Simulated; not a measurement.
## BiAs (built on the sites of a database entry of YAs), mode at Γ of 141.4i cm⁻¹, pattern of space group no. 107: energy from the parent against largest atomic shift, fitted and tested on a withheld row

System: BiAs (built on the sites of a database entry of YAs), mode at Γ of 141.4i cm⁻¹, pattern of space group no. 107, 1 Bi and 1 As in the cell. Cell as run: a = 4.301, b = 4.301, c = 4.301 Å, angles 60.0, 60.0, 60.0°, 2 atoms. From the study “What BiAs (built on the sites of a database entry of YAs) distorts into”.

Method: DFT RPBE, scalar-relativistic, plane waves, PAW. Settings shared by all rows: cutoff 420 eV. Each path keeps the symmetry of its pattern, so a lower phase may lie along a pattern not tried. Spin-orbit coupling is left out, which can matter for the heavy elements here. The starting cell was built on a prototype and not taken from a measurement, so the phase need not exist.

Results; the value marked ? is withheld:

```tsv
largest atomic shift (Å)	energy from the parent (meV/atom)
0	0.00
0.04	-2.85
0.08	-9.84
0.14	-21.54
0.22	?
0.32	10.04
```

**Question.** Choose a law, fit it, and give the withheld energy from the parent (largest atomic shift = 0.22 Å).

**Law.** Measured from the parent, where it is zero, the energy is expanded in even powers of the amplitude, as for a mode whose two signs are alike. In symbols, E = c2 u² + c4 u⁴ + c6 u⁶, with energy from the parent in meV/atom.

**Fit.** Least squares on 4 rows gives c2 = -1783.2, c4 = 38834.9 and c6 = -199838.

```tsv
largest atomic shift (Å)	computed	fit	computed − fit
0.04	-2.85	-2.755	-0.095
0.08	-9.84	-9.874	0.034
0.14	-21.54	-21.537	-0.003
0.32	10.04	10.039	0.001
```

The quadratic term is negative, so the parent is unstable along this mode; the fit's minimum lies at u = 0.173 Å, 23.9 meV/atom down.

**Prediction.** At largest atomic shift = 0.22 Å the law predicts -17.991 meV/atom. The computed value is -26.46 meV/atom, 8.469 below the prediction (47.1 % of it). The row lies between fitted rows, so this is an interpolation.

So the prediction fails: the law follows the fitted rows but not this one.

Measured cost of this study's runs, whether or not they are used above (RPBE, BiAs, 2 atoms, cutoff 420 eV), all on 4 threads of AMD EPYC 7R43 (Zen 3), shared host:

| run | k-mesh | runs | wall time |
| --- | --- | --- | --- |
| SCF | 6×6×6 | 1 | 1.1 s |
| cell relaxation | 8×8×8 | 1 | 8.2 s |
| cell relaxation | 10×10×10 | 1 | 5 s |
| SCF | 10×10×10 | 1 | 1.6 s |
| cell relaxation | 12×12×12 | 1 | 2.3 s |
| SCF | 12×12×12 | 7 | 2.2 to 7.2 s each |
| DFPT phonons | 12×12×12 | 1 | 13 s |

[Logs are printed without paths, hosts, clocks, repeated set-up lines and the standing remarks that a program may print on its own settings, such as how far it seeks lower states.]

[Hosts, paths, dates, database ids (printed as entryN), source tags and the programs' standing remarks are cut or masked in the printed files.]
